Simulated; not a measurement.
# BeS (honeycomb bilayer): band edges against the vacuum level

Wanted: ionisation potential and electron affinity of BeS (honeycomb bilayer) from density functionals and G0W0.

Method: density functionals and G0W0, plane waves, PAW, Coulomb interaction cut off across the vacuum.

### 1. The structure

The cell holds 4 atoms: 2 Be and 2 S. Its edges and angles: a = 3.425 Å, b = 3.425 Å, c = 31.100 Å, α = 90.0°, β = 90.0°, γ = 120.0°. Regions: layer 1 (BeS-hc), 2 atoms (1 Be and 1 S); layer 2 (BeS-hc), 2 atoms (1 Be and 1 S). Vacuum lies along c.

The structure was relaxed with PBEsol-D3(BJ). The runs that relaxed it are not among those shown. The default PAW set here is soft_2. Its files were made with PBE. The Coulomb interaction is cut off across the vacuum.

### 2. PBEsol, 6×6×1 mesh

The cheap functional maps the bands first; the places of the edges decide which points the dearer methods must see.

This step: DFT, PBEsol, plane waves, PAW.

The input, input.yaml:

```yaml
crystal:
  lattice:
    - [3.4248334337, 0.0, 0.0]
    - [-1.7124167168, 2.9659927573, 0.0]
    - [0.0, 0.0, 31.1]
  atoms:
    - { symbol: Be, position: [0.3333333333, 0.6666666667, 0.436898419] }
    - { symbol: S, position: [0.6666666667, 0.3333333333, 0.4366749205] }
    - { symbol: Be, position: [0.3333333333, 0.6666666667, 0.563101581] }
    - { symbol: S, position: [0.6666666667, 0.3333333333, 0.5633250795] }
  periodic: [true, true, false]
kpoints:
  mp_grid: { grid: [6, 6, 1] }
  band_path:
    path:
      - [0, 0, 0]
      - [0.5, 0, 0]
      - [0.3333333333333, 0.3333333333333, 0]
      - [0, 0, 0]
    npoints: 10
hamiltonian:
  xc: pbesol
scf:
  occupations: { method: fermi_dirac, width: 0.02 }
  n_extra_bands: 5
output:
  eigenvalues: true
  write_density: true
  write_potential: true
  elf: true
  volumetric_format: npy
```

The run is started by

```bash
$ dft run input.yaml --threads 4 --pin off --max-ram 17510MiB --backend cpu --events-out ev --progress --plain --runs-dir out
```

Numbers of over 12 decimals in the logs are rounded to 6 here.

Log:

```text
scf.n_extra_bands = 5 over 8 filled bands (N_el = 16.0): the run solves 13 bands
Engine: dft, aarch64-unknown-linux-gnu
Pseudopotentials: kind: paw
Pseudopotential: Be, paw, valence charge 2, recommended cutoff 420 eV (normal), Be.paw
Pseudopotential: S, paw, valence charge 6, recommended cutoff 420 eV (normal), S.paw
Functional definition: PBEsol
  exchange = pbesol_x
  correlation = pbesol_c
Crystal: 4 atoms, lattice volume = 315.915 Å³
Basis set: ecut = 420 eV, 6127 PW (Γ)
Bands: 13, of which v1, the nominal top of the filled ones, is band 8 counted from 1 (7 counted from 0)
Symmetry: 12 space group operations
Space group: P-6m2 (ITA 187), of the structure as read, at distance tolerance 6.8e-5 Å
k-points: 7 of 36 (time reversal used)
Non-local potential: Be, projectors of the file, l = 0: 2, l = 1: 2, l = 2: 1
Non-local potential: S, projectors of the file, l = 0: 2, l = 1: 2, l = 2: 2
PAW form: soft (Blöchl's): semilocal exchange-correlation on the pseudo side does not see the compensation charge
PAW frozen core: Be, regenerated for the run's functional, and the local potential with it (the file was generated under x = pbe(κ = 0.804, μ = 0.219515), c = pbe(β = 0.066725))
PAW frozen core: S, regenerated for the run's functional, and the local potential with it (the file was generated under x = pbe(κ = 0.804, μ = 0.219515), c = pbe(β = 0.066725))
PAW one-centre angular grid: Be, 110 points (default); XC on 64 Gauss nodes
PAW one-centre angular grid: S, 110 points (default); XC on 64 Gauss nodes
Initial density: superposition of atomic densities (neutral atoms: chi_scale 0, normalization atom), corrected by the library's trained network
Initial wavefunctions: pseudopotential atomic-orbital guess
Functional: x = pbesol(κ = 0.804, μ = 0.123457), c = pbesol(β = 0.046)
SCF iter   1: F=—  HF=-1953.734330 eV  |F-HF|=—  |Δ(HF+E_count)|=         —  Δρ=1.75e-3  dr2=3.05e-2  ethr=1.77e-3  ⟨swp⟩=17.4  Hψ=1138  notcnv=0
preconditioner: auto → none  [insulator: Δε(μ)=3.466 eV  Ē_g=10.623 eV  σ=0.020 eV  W_gap=1.00  n_scr=16 (ndim 8)  ℏωp=8.4 eV  f_vac=0.729  D(μ)=0.00/eV (n_scr^D=0)  ε∞_Penn≈1.6]
SCF iter   2: F=—  HF=-1953.727026 eV  |F-HF|=—  |Δ(HF+E_count)|=   7.30e-3  Δρ=8.45e-4  dr2=8.33e-3  ethr=1.90e-4  ⟨swp⟩=4.3  Hψ=264  notcnv=0  defer=8
SCF iter   3: F=—  HF=-1953.725764 eV  |F-HF|=—  |Δ(HF+E_count)|=   1.26e-3  Δρ=4.18e-4  dr2=1.81e-3  ethr=5.21e-5  ⟨swp⟩=3.9  Hψ=197  notcnv=0  defer=8
SCF iter   4: F=—  HF=-1953.725572 eV  |F-HF|=—  |Δ(HF+E_count)|=   1.92e-4  Δρ=1.95e-4  dr2=3.12e-4  ethr=1.13e-5  ⟨swp⟩=2.7  Hψ=138  notcnv=0  defer=7
SCF iter   5: F=—  HF=-1953.725644 eV  |F-HF|=—  |Δ(HF+E_count)|=   7.27e-5  Δρ=4.03e-5  dr2=7.89e-6  ethr=1.95e-6  ⟨swp⟩=2.6  Hψ=168  notcnv=0  defer=7
SCF iter   6: F=—  HF=-1953.725669 eV  |F-HF|=—  |Δ(HF+E_count)|=   2.49e-5  Δρ=1.14e-5  dr2=4.06e-7  ethr=4.93e-8  ⟨swp⟩=3.0  Hψ=177  notcnv=0  defer=7
SCF iter   7: F=-1953.725672 eV  HF=-1953.725672 eV  |F-HF|=3.14e-8  |Δ(HF+E_count)|=   3.21e-6  Δρ=1.25e-6  dr2=5.18e-9  ethr=6.25e-10  ⟨swp⟩=26.1  Hψ=640  notcnv=0
the search or the solves at the SCF's close seem to have found levels that the self-consistency loop had missed (the run counts 1). By its estimate they hold under 1e-12 electrons; where the run keeps them, the occupations were computed again with them
SCF 1 converged in 7 iterations: F = -1953.725672 eV  dr2 = 5.18e-9
[...]
NSCF: frozen V_eff on 31 k-points
WARN: The output density's exchange-correlation potential varies sharply where the density is thin. Do not read a vacuum level from v_tot or v_xc, or from such a field of the output density. On a cell that repeats whose density bears no net charge and no dipole along the vacuum's axis use v_es (v_loc + v_h of the components); under efield.dipole_correction with no amplitude use v_es + v_field, which holds any externa [...]
SCF converged after 7 iterations
Free energy (F): -1953.725672 eV
Harris-Foulkes:  -1953.725672 eV  (|F-HF|=3.14e-8)
Internal energy: -1953.725672 eV  (E = F + TS)
E sigma→0 (E₀):  -1953.725672 eV
Fermi energy:    -4.455613 eV
--- Per-component energies (eV) ---
  E_band       = -175.132732
  E_kinetic    = 254.556640
  E_local      = -12767.660855  (includes V_loc(G=0)·N_el)
  E_nonlocal   = 66.546507
  E_hartree    = 6249.700778
  E_xc         = -230.526373
  E_vxc        = -215.012665  (∫ρ·V_xc dr)
  E_paw        = -1283.185902  (= ΣΔE_a)
  E_vpaw       = -12.965395  (= ΣTr[D̂ρ^β])
  E_aug_tail   = 0.000002  (compensation charges beyond the density's cutoff)
  E_ewald      = 5756.700570
  E_core_change = 0.142961  (= ΣΔE_core)
  E_smearing   = -0.000000  (= −TS)
  E_closure    = -0.000000  (closes the sum)
  Σ components = -1953.725672   (vs F -1953.725672, Δ=0.00e0)
--- Band table (eV; the first three rows and the last of 7) ---
  k-point 0: bands = [... 4 lower, -7.0347, -7.0347, -6.9948, -6.9948, -1.6320 (-1.6320°), -0.7055 (-0.7067°), 0.0110, 0.0110, ... 1 higher]
  k-point 1: bands = [... 4 lower, -8.2321, -7.8905, -7.5002, -7.4549, -1.1265 (-1.1265°), -0.4967 (-0.4968°), -0.1967 (-0.1973°), -0.0003, ... 1 higher]
  k-point 2: bands = [... 4 lower, -8.2109, -8.1596, -7.8274, -7.0802, -1.4733, -1.0664, -0.8155, -0.3916, ... 1 higher]
  k-point 6: bands = [... 4 lower, -10.2957, -10.1557, -6.7917, -6.2064, -2.5199, -1.4199, 0.8012, 2.1881, ... 1 higher]
  ° read free of the cell's end (the report's vacuum.weakly_bound_levels)
```

Elapsed: 3 s, on 4 threads of Arm Neoverse V1, shared host; peak memory 0.46 GiB.

In the SCF lines HF is the Harris–Foulkes energy and dr2 the Hartree energy of the density residual, in eV; the loop may stop once dr2 is under the threshold and the program's other checks hold. Hψ counts applications of the Hamiltonian.

This step gave:

| Property | Result |
| --- | --- |
| filled bands | 8 |
| gap | 3.510 eV |
| valence top at | K |
| conduction bottom at | M |
| least direct gap | 3.687 eV |
| cell height | 31.1 Å |
| thickness between outer atoms | 3.939 Å |
| ionisation potential (top face) | 6.206 eV |
| electron affinity (top face) | 2.697 eV |

The gap is indirect, with the least direct gap 0.18 eV higher.

The planar mean of the electrostatic potential energy by height above the sheet's middle:

```csv
height above the sheet's middle (Å),planar mean of the electrostatic potential energy (eV)
-6,-2.5e-4
-5,-0.00607
-4,-0.131
-3,-2.71
-2,-18.1
-1,-3.29
0,-0.331
1,-3.29
2,-18.1
3,-2.71
4,-0.131
5,-0.00607
6,-2.5e-4
```

### 3. HSE06, 6×6×1 mesh

The screened hybrid is the usual rung above semilocal functionals: a quarter of exact exchange, cut off beyond a few ångström.

This step: DFT, HSE06, plane waves, PAW.

Edit input.yaml of step 2 so:

```diff
@@ -14,12 +14,8 @@
   band_path:
-    path:
-      - [0, 0, 0]
-      - [0.5, 0, 0]
-      - [0.3333333333333, 0.3333333333333, 0]
-      - [0, 0, 0]
-    npoints: 10
+    path: [[0.0, 0.0, 0.0], [0.5, 0.0, 0.0], [0.3333333333, 0.3333333333, 0.0]]
+    npoints: 1
 hamiltonian:
-  xc: pbesol
+  xc: hse06
 scf:
-  occupations: { method: fermi_dirac, width: 0.02 }
+  occupations: { method: fixed }
   n_extra_bands: 5
@@ -27,5 +23 @@
   eigenvalues: true
-  write_density: true
-  write_potential: true
-  elf: true
-  volumetric_format: npy
```

Log:

```text
[...]
davidson cushion auto → on  (no smearing: the cushion is to keep the highest requested band from converging to the state above it; pin scf.eigensolver.cushion to override)
Crystal: 4 atoms, lattice volume = 315.915 Å³
Basis set: ecut = 420 eV, 6127 PW (Γ)
Bands: 13, of which v1, the nominal top of the filled ones, is band 8 counted from 1 (7 counted from 0)
Symmetry: 12 space group operations
[...]
k-points: 7 of 36 (time reversal used)
[...]
SCF iter   1: F=—  HF=-1993.057539 eV  |F-HF|=—  |Δ(HF+E_count)|=         —  Δρ=1.14e-3  dr2=2.16e-2  ethr=1.77e-3  ⟨swp⟩=14.3  Hψ=691  notcnv=0
[...]
SCF iter   3: F=-1993.050476 eV  HF=-1993.050608 eV  |F-HF|=1.32e-4  |Δ(HF+E_count)|=   1.66e-3  Δρ=2.64e-4  dr2=6.64e-4  ethr=4.13e-6  ⟨swp⟩=3.7  Hψ=521  notcnv=0  defer=7
SCF 1 stopped early in 3 iterations: F = -1993.050476 eV  dr2 = 6.64e-4
[...]
NSCF: frozen V_eff on 3 k-points
hybrid SCF converged: 2 outer / 7 inner (+3 warm-up), last move |dexx| = 4.85e-8 eV, tail = 6.65e-8 eV
Stability not checked: this state was not tested for a lower state beside it, because the functional holds exact exchange (a hybrid, or Hartree-Fock), whose exchange loop this test does not read (fock_operator; see scf.lower_state_search)
Free energy (F): -1994.615970 eV
Frozen-core exchange: fock
[...]
Internal energy: -1994.615970 eV  (E = F + TS)
E sigma→0 (E₀):  -1994.615970 eV
Fermi energy:    -6.849262 eV
[...]
--- Band table (eV; the first three rows and the last of 7) ---
  k-point 0: bands = [... 4 lower, -7.7325, -7.7325, -7.6894, -7.6894, -1.2487, -0.5265, 0.1900, 0.5509, ... 1 higher]
  k-point 1: bands = [... 4 lower, -9.0114, -8.6467, -8.2252, -8.1767, -0.7049, -0.1166, 0.2788, 0.4263, ... 1 higher]
  k-point 2: bands = [... 4 lower, -8.9954, -8.9406, -8.5486, -7.7657, -0.9085, -0.4566, -0.1881, 0.2060, ... 1 higher]
  k-point 6: bands = [... 4 lower, -11.3180, -11.1746, -7.4763, -6.8493, -1.9622, -0.7984, 1.3540, 2.7231, ... 1 higher]
  the weakly bound empty levels are not read free of the cell's end (exact_exchange)
```

Elapsed: 39 s, on 4 threads; peak memory 1.4 GiB; 2.5 min of CPU time.

Numbers from this step:

* gap: 4.663 eV
* valence top at: K
* conduction bottom at: M
* least direct gap: 4.887 eV
* cell height: 31.1 Å
* thickness between outer atoms: 3.939 Å
* ionisation potential (top face): 6.849 eV
* electron affinity (top face): 2.186 eV
* exact-exchange fraction: 0.25

The gap stands +1.15 eV against PBEsol.

### 4. G0W0@PBEsol, 196 bands, 6×6×1 mesh

G0W0 replaces the xc potential by the self-energy, built once from these orbitals. Only a window of levels is corrected, while the sums run over the empty bands that the input names.

This step: G0W0 on PBEsol, plane waves, PAW.

Edit input.yaml of step 3 so:

```diff
@@ -13,11 +13,11 @@
   mp_grid: { grid: [6, 6, 1] }
-  band_path:
-    path: [[0.0, 0.0, 0.0], [0.5, 0.0, 0.0], [0.3333333333, 0.3333333333, 0.0]]
-    npoints: 1
 hamiltonian:
-  xc: hse06
+  xc: pbesol
 scf:
   occupations: { method: fixed }
-  n_extra_bands: 5
-output:
-  eigenvalues: true
+gw:
+  n_empty_bands: 188
+  ecut_chi: 41
+  qp_bands: [v2, c2]
+  qp_kpoints: band_edges
+  screening: { model: contour_deformation }
```

Log:

```text
[...]
Crystal: 4 atoms, lattice volume = 315.915 Å³
Basis set: ecut = 420 eV, 6127 PW (Γ)
Bands: 12, of which v1, the nominal top of the filled ones, is band 8 counted from 1 (7 counted from 0)
Symmetry: 12 space group operations
[...]
k-points: 7 of 36 (time reversal used)
[...]
1    10     -0.4967    -5.0709    -3.0464    -9.4218  0.8269     0.8319     0.8077  root
[...]
6     7     -6.7916   -17.1814     2.2282   -13.8684  0.7799    -7.8963    -7.8763  root
     6     8     -6.2063   -17.6642     2.1001   -14.5901  0.7853    -7.1944    -7.1803  root
     6     9     -2.5199    -3.9430    -3.2981    -8.3490  0.8113    -1.3949    -1.4121  root
     6    10     -1.4199    -4.0740    -3.5741    -8.9062  0.8009    -0.1343    -0.1617  root
[key lines of the parts left out:]
SCF converged after 7 iterations
Free energy (F): -1953.725672 eV
Fermi energy:    -6.206304 eV
```

Elapsed: 39 s, on 4 threads; peak memory 1.6 GiB.

Numbers from this step:

| Quantity | Value |
| --- | --- |
| bands summed | 196 |
| plane waves in the screening matrix | 183 |
| G0W0 gap on the mesh | 5.546 eV |
| k of the valence top | 0.3333, 0.3333, 0 |
| k of the conduction bottom | 0, -0.5, 0 |
| starting gap on the mesh | 3.510 eV |
| least direct G0W0 gap on the computed points | 5.768 eV |

The gap on the mesh goes from 3.51 eV to 5.55 eV, a correction of +2.04 eV. Between the two edge states, bare exchange in place of the xc potential would open the gap by 7.23 eV, and correlation takes back 5.19 eV.

### 5. G0W0@PBEsol, 473 bands, 6×6×1 mesh

Another rung: the empty bands reach about as high as the screening cutoff, so the two stay in balance.

Edit input.yaml of step 4 so:

```diff
@@ -17,5 +17,6 @@
   occupations: { method: fixed }
+  convergence: { dr2_threshold: 1.0e-10 }
 gw:
-  n_empty_bands: 188
-  ecut_chi: 41
+  n_empty_bands: 465
+  ecut_chi: 75.0
   qp_bands: [v2, c2]
```

Log:

```text
[...]
Crystal: 4 atoms, lattice volume = 315.915 Å³
Basis set: ecut = 420 eV, 6127 PW (Γ)
Bands: 12, of which v1, the nominal top of the filled ones, is band 8 counted from 1 (7 counted from 0)
Symmetry: 12 space group operations
[...]
k-points: 7 of 36 (time reversal used)
[...]
3    10     -1.5269    -4.2630    -3.5291    -8.8658  0.8053    -0.4353    -0.4533  root *
[...]
6     7     -6.7918   -17.1815     2.0013   -13.8684  0.7714    -8.1345    -8.1035  root
     6     8     -6.2065   -17.6643     1.8419   -14.5902  0.7762    -7.4623    -7.4388  root
     6     9     -2.5200    -3.9430    -3.4370    -8.3490  0.8091    -1.5381    -1.5510  root
     6    10     -1.4200    -4.0739    -3.7420    -8.9062  0.7981    -0.3096    -0.3298  root
[key lines of the parts left out:]
SCF converged after 9 iterations
Free energy (F): -1953.725672 eV
Fermi energy:    -6.206501 eV
```

Elapsed: 3.8 min, on 4 threads; peak memory 4.4 GiB; 15 min of CPU time.

This step gave:

```yaml
bands_summed: 473
plane_waves_in_the_screening_matrix: 505
g0w0_gap_on_the_mesh: 5.672 eV
k_of_the_valence_top: 0.3333, 0.3333, 0
k_of_the_conduction_bottom: 0, -0.5, 0
starting_gap_on_the_mesh: 3.510 eV
least_direct_g0w0_gap_on_the_computed_points: 5.888 eV
```

Against the run with 6×6×1 mesh, 188 empty bands, screening to 41 eV, the gap moves by +0.13 eV.

### 6. Edges on one scale

Energies in eV below the vacuum level of the top face. Times are wall times on 4 threads of Arm Neoverse V1, shared host, good to a factor of about two.

```csv
level,mesh,ionisation potential,electron affinity,difference,time
PBEsol,6×6×1,6.21,2.70,3.51,3 s
HSE06,6×6×1,6.85,2.19,4.66,39 s
"G0W0@PBEsol, 196 bands",6×6×1,7.18,1.63,5.55,39 s
"G0W0@PBEsol, 473 bands",6×6×1,7.44,1.77,5.67,3.8 min
```

### 7. Summary of results

```json
{
  "PBEsol": "IP 6.21 eV, EA 2.70 eV",
  "HSE06": "IP 6.85 eV, EA 2.19 eV",
  "G0W0@PBEsol, 473 bands (short of the band limit)": "IP 7.44 eV, EA 1.77 eV",
  "estimated G0W0 limit": "IP 7.62 eV, EA 1.86 eV",
  "known limits": "not at the basis limit; coarse mesh for a sheet"
}
```

What this shows: From 196 to 473 bands the ionisation potential grows by +0.26 eV while the gap changes by +0.13 eV. A line in one over the bands estimates limits of 7.62 eV and 1.86 eV. Against PBEsol, G0W0 at that limit moves the valence edge by −1.42 eV and the conduction edge by +0.84 eV. Absolute G0W0 levels, the valence edge above all, usually converge more slowly with bands than the gap, and all values hold for this one mesh. The mesh in the plane is coarse for a sheet; gap and any exciton binding can still move on denser ones.

[Paths, hosts, dates, memory and timing lines, banners, echoed tables and standing remarks are left out of the program output.]

[Logs are printed without paths, hosts, clocks, repeated set-up lines and the standing remarks that a program may print on its own settings, such as how far it seeks lower states.]

[Runs of the session that timed out or met a known fault of the program may be left out.]

[Cells called generated may have been cut or substituted from an entry of the Crystallography Open Database or the Materials Project.]

[Hosts, paths, dates, database ids (printed as entryN), source tags and the programs' standing remarks are cut or masked in the printed files.]
